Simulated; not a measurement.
# Calculated records

## A hypothetical structure for SnH

The structure is tetragonal, space group P4_2/mmc (No. 131). The conventional cell has a = 3.405 Å, b = 3.405 Å, c = 5.979 Å, α = 90.00°, β = 90.00°, γ = 90.00°. Nearest to Sn lie 4 H at 2.27 Å. Nearest to H lie 4 Sn at 2.27 Å. Farther neighbours are not listed.

- method: DFT, PBE, plane-wave PAW, files of the set soft_1, scalar-relativistic, no spin, cell and ions relaxed at zero pressure; PAW set soft_1 (and 1 further level or step)
- program: unnamed code
- settings of one run: cutoff 420 eV, 8×8×5 k-mesh, Fermi-Dirac occupations, smearing width 0.05 eV, PAW set soft 1
- cost: 2 runs, 6 s in all on 4 threads of Intel Xeon 6975P-C (Granite Rapids), shared host (the runs of this entry)
- notes: Bands cross the Fermi level, so it is a metal or semimetal at this level.
- space group, relaxed: P4_2/mmc
- conventional cell: a = 3.405, b = 3.405, c = 5.979 Å; α = 90.0°, β = 90.0°, γ = 90.0°
- volume per atom: 17.33 Å³ (guess 14.57)

SnH relaxes to P4_2/mmc with a = 3.405, b = 3.405 and c = 5.979 Å. The guessed volume was 16 % too small.

**A hypothetical structure for SnH**

It takes space group I-4m2 (No. 119, tetragonal). Conventional cell: a = 3.404 Å, b = 3.404 Å, c = 5.906 Å, α = 90.00°, β = 90.00°, γ = 90.00°. Nearest to Sn lie 4 H at 2.25 Å. H has 4 Sn at 2.25 Å nearest. Farther neighbours are not listed.

| Item | Value |
| --- | --- |
| method | DFT, PBE, plane-wave PAW, files of the set soft_1, scalar-relativistic, no spin, cell and ions relaxed at zero pressure; PAW set soft_1 (and 1 further level or step) |
| program | unnamed code |
| settings of one run | cutoff 420 eV, 11×11×11 k-mesh, Fermi-Dirac occupations, smearing width 0.05 eV, PAW set soft 1 |
| cost | 2 runs, 9.9 s in all on 4 threads of Intel Xeon 6975P-C (Granite Rapids), shared host (the runs of this entry) |
| notes | Bands cross the Fermi level, so it is a metal or semimetal at this level. The electron count is odd, which forces that without spin polarisation or a larger cell. |
| space group, relaxed | I-4m2 |
| conventional cell | a = 3.404, b = 3.404, c = 5.906 Å; α = 90.0°, β = 90.0°, γ = 90.0° |
| volume per atom | 17.11 Å³ (guess 15.02) |

SnH relaxes to I-4m2 with a = 3.404, b = 3.404 and c = 5.906 Å. The guessed volume was 12 % too small.

[Hosts, paths, dates, database ids (printed as entryN), source tags and the programs' standing remarks are cut or masked in the printed files.]
